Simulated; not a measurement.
# Simulated STM of Fe(100)-(3x1)-N, hollow site, part 3 of 5

What would an STM show on Fe(100)-(3x1)-N, hollow site at several biases?

Plane-wave DFT, PBE-D3(BJ), built-in PAW (the session's first sound run).

So far, work function, upper face (eV): step 2 (relaxation) 4.08.

**3. Band densities for the images (continued)**

Level of this step: plane-wave DFT, PBE-D3(BJ), built-in PAW; Tersoff-Hamann images.

Spin density in the ca plane at fractional y = 0.500, with atoms of Fe and N within 0.2 Å of it.

Values in e/Å³, 12 rows by 16 columns, each cell a mean:
```
0.0 0.0 0.0 0.1 0.0 0.0 0.1 0.0 0.0 0.0 0.0 0.0 0.0 0.0 0.0 0.0
0.0 0.0 0.0 2.2 0.4 0.1 2.3 0.3 0.0 0.0 0.0 0.0 0.0 0.0 0.0 0.0
0.0 0.0 0.0 1.3 0.3 0.0 1.4 0.2 0.0 0.0 0.0 0.0 0.0 0.0 0.0 0.0
0.0 0.0 0.0 0.0 0.0 0.0 0.0 0.0 0.0 0.0 0.0 0.0 0.0 0.0 0.0 0.0
0.0 0.0 0.0 0.1 0.0 0.0 0.1 0.0 0.0 0.0 0.0 0.0 0.0 0.0 0.0 0.0
0.0 0.0 0.0 2.2 0.4 0.0 2.3 0.3 0.0 0.0 0.0 0.0 0.0 0.0 0.0 0.0
0.0 0.0 0.0 1.3 0.2 0.0 1.4 0.2 0.0 0.0 0.0 0.0 0.0 0.0 0.0 0.0
0.0 0.0 0.0 0.0 0.0 0.0 0.0 0.0 0.0 0.0 0.0 0.0 0.0 0.0 0.0 0.0
0.0 0.0 0.0 0.1 0.0 0.0 0.1 0.0 0.0 0.0 0.0 0.0 0.0 0.0 0.0 0.0
0.0 0.0 0.0 2.2 0.4 0.1 1.8 0.0 0.0 0.0 0.0 0.0 0.0 0.0 0.0 0.0
0.0 0.0 0.0 1.3 0.3 0.1 1.1 0.0 0.0 0.0 0.0 0.0 0.0 0.0 0.0 0.0
0.0 0.0 0.0 0.0 0.0 0.0 0.0 0.0 0.0 0.0 0.0 0.0 0.0 0.0 0.0 0.0
```
Columns run along c (16.0 Å, from fractional 0.27 to 0.96 of the cell), rows up along a (8.6 Å). Atoms in or near the plane, at fractional coordinates: Fe at (0.43, 0.17), Fe at (0.43, 0.50), Fe at (0.43, 0.83), Fe at (0.54, 0.17), Fe at (0.55, 0.50), Fe at (0.55, 0.83), N at (0.62, 0.17).

Band density in the ca plane at fractional y = 0.500, with atoms of Fe and N within 0.2 Å of it.

Values in Å⁻³, 12 rows by 16 columns, each cell a mean:
```
0.00 0.01 0.01 0.01 0.01 0.00 0.01 0.01 0.00 0.00 0.00 0.00 0.00 0.00 0.00 0.00
0.00 0.00 0.01 0.20 0.04 0.01 0.20 0.03 0.00 0.00 0.00 0.00 0.00 0.00 0.00 0.00
0.00 0.00 0.01 0.12 0.03 0.01 0.12 0.02 0.00 0.00 0.00 0.00 0.00 0.00 0.00 0.00
0.00 0.01 0.01 0.00 0.00 0.00 0.00 0.00 0.00 0.00 0.00 0.00 0.00 0.00 0.00 0.00
0.00 0.01 0.01 0.01 0.01 0.01 0.01 0.01 0.00 0.00 0.00 0.00 0.00 0.00 0.00 0.00
0.00 0.00 0.01 0.20 0.04 0.01 0.19 0.03 0.00 0.00 0.00 0.00 0.00 0.00 0.00 0.00
0.00 0.00 0.01 0.12 0.03 0.01 0.13 0.02 0.00 0.00 0.00 0.00 0.00 0.00 0.00 0.00
0.00 0.01 0.01 0.00 0.00 0.00 0.00 0.00 0.00 0.00 0.00 0.00 0.00 0.00 0.00 0.00
0.00 0.01 0.01 0.01 0.01 0.00 0.01 0.00 0.01 0.00 0.00 0.00 0.00 0.00 0.00 0.00
0.00 0.00 0.01 0.19 0.03 0.02 0.28 0.01 0.04 0.00 0.00 0.00 0.00 0.00 0.00 0.00
0.00 0.00 0.01 0.11 0.03 0.02 0.17 0.01 0.03 0.00 0.00 0.00 0.00 0.00 0.00 0.00
0.00 0.01 0.01 0.00 0.00 0.00 0.00 0.00 0.01 0.00 0.00 0.00 0.00 0.00 0.00 0.00
```
Columns run along c (16.0 Å, from fractional 0.27 to 0.96 of the cell), rows up along a (8.6 Å). Atoms in or near the plane, at fractional coordinates: Fe at (0.43, 0.17), Fe at (0.43, 0.50), Fe at (0.43, 0.83), Fe at (0.54, 0.17), Fe at (0.55, 0.50), Fe at (0.55, 0.83), N at (0.62, 0.17).

Band density in the ca plane at fractional y = 0.500, with atoms of Fe and N within 0.2 Å of it.

Values in Å⁻³, 12 rows by 16 columns, each cell a mean:
```
0.0 0.0 0.0 0.1 0.0 0.0 0.0 0.0 0.0 0.0 0.0 0.0 0.0 0.0 0.0 0.0
0.0 0.0 0.0 1.1 0.2 0.0 1.1 0.1 0.0 0.0 0.0 0.0 0.0 0.0 0.0 0.0
0.0 0.0 0.0 0.7 0.2 0.0 0.6 0.1 0.0 0.0 0.0 0.0 0.0 0.0 0.0 0.0
0.0 0.0 0.0 0.0 0.0 0.0 0.0 0.0 0.0 0.0 0.0 0.0 0.0 0.0 0.0 0.0
0.0 0.0 0.0 0.1 0.0 0.0 0.1 0.0 0.0 0.0 0.0 0.0 0.0 0.0 0.0 0.0
0.0 0.0 0.0 1.1 0.2 0.0 1.0 0.1 0.0 0.0 0.0 0.0 0.0 0.0 0.0 0.0
0.0 0.0 0.0 0.7 0.2 0.0 0.7 0.1 0.0 0.0 0.0 0.0 0.0 0.0 0.0 0.0
0.0 0.0 0.0 0.0 0.0 0.0 0.0 0.0 0.0 0.0 0.0 0.0 0.0 0.0 0.0 0.0
0.0 0.0 0.0 0.0 0.0 0.0 0.1 0.0 0.0 0.0 0.0 0.0 0.0 0.0 0.0 0.0
0.0 0.0 0.0 1.1 0.2 0.1 1.1 0.0 0.1 0.0 0.0 0.0 0.0 0.0 0.0 0.0
0.0 0.0 0.0 0.7 0.1 0.1 0.7 0.0 0.1 0.0 0.0 0.0 0.0 0.0 0.0 0.0
0.0 0.0 0.0 0.0 0.0 0.0 0.0 0.0 0.0 0.0 0.0 0.0 0.0 0.0 0.0 0.0
```
Columns run along c (16.0 Å, from fractional 0.27 to 0.96 of the cell), rows up along a (8.6 Å). Atoms in or near the plane, at fractional coordinates: Fe at (0.43, 0.17), Fe at (0.43, 0.50), Fe at (0.43, 0.83), Fe at (0.54, 0.17), Fe at (0.55, 0.50), Fe at (0.55, 0.83), N at (0.62, 0.17).

By hand: a state at energy E under a flat barrier decays with κ = 0.512 √(barrier in eV) Å⁻¹. For the window at +0.3 V the mean barrier is 4.07 − (+0.15) = 3.92 eV, so κ = 1.01 Å⁻¹ for states at the zone centre; the fit gives 1.07 Å⁻¹. It is larger, as for states with momentum along the surface, which decay faster.

Over the biases and setpoints the corrugation runs from 0.12 to 0.63 Å.

**4. Another functional: hamiltonian.xc = "lda"**

This step: plane-wave DFT, LDA, built-in PAW; Tersoff-Hamann images, but for the change named below.

The geometry is kept and the functional is LDA; other changes against the main runs: but for the change named below files and no dispersion term, which doesn't act on the electrons.

Input file input.yaml:

```yaml
crystal:
  lattice:
    - [8.61, 0.0, 0.0]
    - [0.0, 2.87, 0.0]
    - [0.0, 0.0, 23.24]
  atoms:
    - { symbol: Fe, position: [1.7e-09, 0.0, 0.3657487091], spin: 2.5 }
    - { symbol: Fe, position: [0.3333333317, 0.0, 0.3657487091], spin: 2.5 }
    - { symbol: Fe, position: [0.6666666667, 0.0, 0.3657487091], spin: 2.5 }
    - { symbol: Fe, position: [0.1666666667, 0.5, 0.4274956971], spin: 2.5 }
    - { symbol: Fe, position: [0.5000000017, 0.5, 0.4274956971], spin: 2.5 }
    - { symbol: Fe, position: [0.8333333317, 0.5, 0.4274956971], spin: 2.5 }
    - { symbol: Fe, position: [-0.0040853075, 0.0, 0.4905012781], spin: 2.5 }
    - { symbol: Fe, position: [0.3374186408, 0.0, 0.4905012781], spin: 2.5 }
    - { symbol: Fe, position: [0.6666666667, 0.0, 0.4908933112], spin: 2.5 }
    - { symbol: Fe, position: [0.1666666667, 0.5, 0.5443807609], spin: 2.5 }
    - { symbol: Fe, position: [0.4989654716, 0.5, 0.553394527], spin: 2.5 }
    - { symbol: Fe, position: [0.8343678618, 0.5, 0.553394527], spin: 2.5 }
    - { symbol: Fe, position: [0.015490984, 0.0, 0.612013303], spin: 2.5 }
    - { symbol: Fe, position: [0.3178423494, 0.0, 0.612013303], spin: 2.5 }
    - { symbol: Fe, position: [0.6666666667, 0.0, 0.6115390385], spin: 2.5 }
    - { symbol: "N", position: [0.1666666667, 0.5, 0.6248981204] }
magnetization:
  spin_polarized: true
kpoints:
  mp_grid: { grid: [8, 20, 1] }
hamiltonian:
  xc: lda
scf:
  occupations: { method: fermi_dirac, width: 0.05 }
  convergence: { dr2_threshold: 1.0e-09 }
  n_extra_bands: 31
efield:
  axis: 3
  dipole_correction: true
  ramp_position: 0.97
  ramp_width: 0.06
output:
  band_densities: [{ e_range: [-1.0, 0] }, { e_range: [0, 1.0] }]
  write_potential: true
  write_density: true
  volumetric_format: npy
```

Launch:

```console
$ dft run input.yaml --threads 8 --pin off --max-ram 12288MiB --backend cpu --events-out ev --progress --plain --runs-dir out
```

Numbers of over 12 decimals in the logs are rounded to 6 here.

The program printed:

```text
[...]
Crystal: 16 atoms, lattice volume = 574.277 Å³
Basis set: ecut = 420 eV, 11221 PW (Γ)
Bands: 154, of which v1, the nominal top of the filled ones, is band 123 counted from 1 (122 counted from 0)
Symmetry: 4 space group operations
k-points: 55 of 160
[...]
Starting moments: Σ|m| = 37.5 μB on 15 of 16 sites
[...]
SCF iter   1: F=—  HF=-66663.941449 eV  |F-HF|=—  |Δ(HF+E_count)|=         —  Δρ=5.61e-2 (↑3.85e-2 ↓5.61e-2)  dr2=4.38e1  dr2_m=7.71e0  M=37.415 μB ∫|m|=37.676 μB  β_m=1.00  ethr=3.10e-3  p=-0.000 e·Å  D=-3.69e-6 V/Å  ΔV_dip=0.00 eV  dr2_dipole=5.82e-1  V_vac-E_F(+/−)=7.48/7.48 eV  ⟨swp⟩=8.2  Hψ=84403  notcnv=0  defer=28
[...]
SCF iter  19: F=-66663.259409 eV  HF=-66663.259409 eV  |F-HF|=3.49e-10  |Δ(HF+E_count)|=   4.90e-8  Δρ=3.06e-8 (↑2.40e-8 ↓3.06e-8)  dr2=1.96e-11  dr2_m=1.35e-12  M=37.611 μB ∫|m|=38.656 μB  ethr=1.00e-12  p=-0.028 e·Å  D=-8.74e-3 V/Å  ΔV_dip=0.20 eV  dr2_dipole=1.93e-17  V_vac-E_F(+/−)=4.46/4.26 eV  ⟨swp⟩=2.2  Hψ=41346  notcnv=0
SCF 1 converged in 19 iterations: F = -66663.259409 eV  dr2 = 1.96e-11
[...]
SCF converged after 19 iterations
Magnetization: 37.6109 μB (141.3055 up, 103.6945 down)
Absolute magnetization: 38.6569 μB (∫|ρ↑−ρ↓|, with the PAW one-centre terms)
[...]
Per-site moments (μB) at R_I (Å): [(2.921836, 1.025266), (2.921836, 1.025266), (2.901375, 1.025266), (2.387505, 1.025266), (2.365209, 1.024028), (2.365209, 1.024028), (2.363251, 0.992450), (2.363251, 0.992450), (2.519287, 1.031574), (1.586545, 0.771880), (2.364156, 1.007889), (2.364156, 1.007889), (2.102898, 0.808659), (2.102898, 0.808659), (2.886894, 1.007889), (-0.072133, 0.771880)]
Free energy (F): -66663.259409 eV
[...]
Internal energy: -66663.111043 eV  (E = F + TS)
E sigma→0 (E₀):  -66663.185226 eV
Entropy (-TS):   -0.148367 eV (-9.273 meV/atom)
Fermi energy:    2.648716 eV
Dipole field:    D = -0.008745 V/Å  (p = -0.027753 e·Å, saw-weighted, corrected)
Work function:   Φ+ = 4.4594 eV   Φ− = 4.2561 eV
[...]
--- Band table (eV; the first three rows and the last of 110) ---
  k-point 0 ↑: bands = [... 119 lower, 1.2263, 1.2814, 1.2873, 1.3315, 1.3426, 1.3439, 1.3751, 1.4162, ... 27 higher]
  k-point 1 ↑: bands = [... 119 lower, 1.2682, 1.2746, 1.2942, 1.3237, 1.3817, 1.3823, 1.4110, 1.4158, ... 27 higher]
  k-point 2 ↑: bands = [... 119 lower, 1.2836, 1.2929, 1.3318, 1.3408, 1.3756, 1.4058, 1.4151, 1.4264, ... 27 higher]
  k-point 54 ↓: bands = [... 119 lower, 3.8748, 3.8925, 3.9264, 3.9362, 4.0932, 4.1020, 4.1880, 4.2095, ... 27 higher]
--- Band densities, each state counted as filled ---
  window                                       electrons  max residual (eV)  cut levels
  e_range: [-1, 0]                 13.393750 + 11.081250             6.1e-6           0
  e_range: [0, 1]                   3.687500 + 14.262500             5.7e-6           0
```

Elapsed: 13 min, on 8 threads of Arm Neoverse V2, shared host; peak memory 10 GiB; 1.6 h of CPU time.

Numbers from this step:

```yaml
energy_at_zero_smearing: -66663.1852 eV
total_moment: 37.61 μB
work_function_upper_face: 4.459 eV
work_function_lower_face: 4.256 eV
dipole_along_the_normal: -0.02775 e·Å
decay_constant_at_minus_1_v: 1.165 Å⁻¹
decay_constant_at_plus_1_v: 1.073 Å⁻¹
step_between_the_vacuum_levels: 0.2032 eV
```

Tip height over the top atom over a1 and a2. Constant current at the density 1.053e-04 e/Å^3, sample bias -1 V.

Ten even steps from '_' (2.80 Å) to '@' (3.08 Å):
```
##**==::______::==**##@@@@@@@@@@%%%%##########%%%%@@@@@@@@@@
##**==::______::==**##@@@@@@@@@@%%%%##########%%%%@@@@@@@@@@
##**==::______::==**##%%@@@@@@@@%%%%##########%%%%@@@@@@@@%%
##**==::______::==**##%%@@@@@@@@%%%%##########%%%%@@@@@@@@%%
##++==::______::==++##%%@@@@@@@@%%%%##########%%%%@@@@@@@@%%
##++--::______::--++##%%@@@@@@@@%%%%##########%%%%@@@@@@@@%%
##++--::______::--++##%%@@@@@@%%%%######**######%%%%@@@@@@%%
##++--..______..--++##%%%%@@@@%%%%######**######%%%%@@@@%%%%
##++--..______..--++##%%%%@@@@%%%%######**######%%%%@@@@%%%%
##++--..______..--++##%%%%@@@@%%%%######**######%%%%@@@@%%%%
##++--..______..--++##%%%%@@@@%%%%######**######%%%%@@@@%%%%
##++--..______..--++##%%%%@@@@%%%%######**######%%%%@@@@%%%%
##++--::______::--++##%%@@@@@@%%%%######**######%%%%@@@@@@%%
##++--::______::--++##%%@@@@@@@@%%%%##########%%%%@@@@@@@@%%
##++==::______::==++##%%@@@@@@@@%%%%##########%%%%@@@@@@@@%%
##**==::______::==**##%%@@@@@@@@%%%%##########%%%%@@@@@@@@%%
##**==::______::==**##%%@@@@@@@@%%%%##########%%%%@@@@@@@@%%
##**==::______::==**##@@@@@@@@@@%%%%##########%%%%@@@@@@@@@@
##**==::______::==**##@@@@@@@@@@%%%%##########%%%%@@@@@@@@@@
##**==::______::==**##@@@@@@@@@@%%%%##########%%%%@@@@@@@@@@
```
Columns: a1 from 0 to 0.967; rows upwards: a2 from 0 to 0.95.

Tip height over the top atom over a1 and a2. Constant current at the density 1.027e-04 e/Å^3, sample bias -1 V, tip polarisation 0.4 along the up spin.

Ten even steps from '0' (2.79 Å) to '9' (3.08 Å):
```
864200024689999998888888999999
864200024689999998888888999999
864200024689999988888888899999
764200024678999988888888899998
764200024678999988887888899998
764200024678999888877788889998
754200024578898888777778888988
754200024578888888777778888888
754200024578888888777778888888
754200024578888888777778888888
754200024578888888777778888888
754200024578888888777778888888
754200024578898888777778888988
764200024678999888877788889998
764200024678999988887888899998
764200024678999988888888899998
864200024689999988888888899999
864200024689999998888888999999
864200024689999998888888999999
864200024689999998888888999999
```
Columns: a1 from 0 to 0.967; rows upwards: a2 from 0 to 0.95.

Tip height over the top atom over a1 and a2. Constant current at the density 3.506e-04 e/Å^3, sample bias +1 V.

Values in Å, 12 rows by 16 columns, each cell a mean:
```
2.96 2.87 2.78 2.79 2.89 2.97 3.01 3.04 3.09 3.15 3.19 3.18 3.14 3.08 3.03 3.00
2.94 2.86 2.77 2.78 2.87 2.95 3.00 3.03 3.08 3.15 3.19 3.18 3.14 3.07 3.02 2.99
2.92 2.84 2.75 2.76 2.85 2.93 2.98 3.01 3.07 3.14 3.18 3.18 3.13 3.06 3.01 2.97
2.89 2.81 2.73 2.74 2.82 2.90 2.95 3.00 3.06 3.14 3.18 3.17 3.13 3.05 2.99 2.95
2.87 2.79 2.71 2.72 2.80 2.88 2.94 2.98 3.06 3.13 3.18 3.17 3.12 3.05 2.98 2.93
2.86 2.78 2.70 2.71 2.79 2.87 2.93 2.98 3.05 3.13 3.17 3.17 3.12 3.04 2.97 2.92
2.87 2.78 2.71 2.72 2.79 2.88 2.93 2.98 3.05 3.13 3.18 3.17 3.12 3.04 2.98 2.93
2.89 2.80 2.72 2.73 2.81 2.89 2.95 2.99 3.06 3.13 3.18 3.17 3.12 3.05 2.99 2.94
2.91 2.82 2.74 2.75 2.84 2.92 2.97 3.01 3.07 3.14 3.18 3.18 3.13 3.06 3.00 2.96
2.94 2.85 2.77 2.77 2.86 2.94 2.99 3.02 3.08 3.14 3.18 3.18 3.13 3.07 3.02 2.99
2.95 2.87 2.78 2.79 2.88 2.96 3.00 3.03 3.09 3.15 3.19 3.18 3.14 3.08 3.03 3.00
2.96 2.88 2.79 2.80 2.89 2.97 3.01 3.04 3.09 3.15 3.19 3.18 3.14 3.08 3.04 3.01
```
Columns: a1 from 0 to 0.967; rows upwards: a2 from 0 to 0.95.

Tip height over the top atom over a1 and a2. Constant current at the density 2.949e-04 e/Å^3, sample bias +1 V, tip polarisation 0.4 along the up spin.

Ten even steps from '0' (2.72 Å) to '9' (3.21 Å):
```
433110113345566788999998876655
432100012345556778999998776555
432100012344556778999998776554
432100012344556678999998766554
332100012334456678999998766544
322100012234455678999998765544
321000001233445678999998765443
221000001223445678999998765443
221000001223445678999998765443
221000001223345678999998765433
221000001223445678999998765443
221000001223445678999998765443
321000001233445678999998765443
322100012234455678999998765544
332100012334456678999998766544
432100012344556678999998766554
432100012344556778999998776554
432100012345556778999998776555
433110113345566788999998876655
443210123445566788999998876655
```
Columns: a1 from 0 to 0.967; rows upwards: a2 from 0 to 0.95.

Site moment by atom:

| atom | site moment (μB) |
| --- | --- |
| Fe1 | 2.92 |
| Fe2 | 2.92 |
| Fe3 | 2.90 |
| Fe4 | 2.39 |
| Fe5 | 2.37 |
| Fe6 | 2.37 |
| Fe7 | 2.36 |
| Fe8 | 2.36 |
| Fe9 | 2.52 |
| Fe10 | 1.59 |
| Fe11 | 2.36 |
| Fe12 | 2.36 |
| Fe13 | 2.10 |
| Fe14 | 2.10 |
| Fe15 | 2.89 |
| N16 | -0.07 |

The work function comes to 4.46 eV, +0.39 eV from the first level.

(Part 3 of 5 ends here.)

[Logs are printed without paths, hosts, clocks, repeated set-up lines and the standing remarks that a program may print on its own settings, such as how far it seeks lower states.]

[Hosts, paths, dates, database ids (printed as entryN), source tags and the programs' standing remarks are cut or masked in the printed files.]
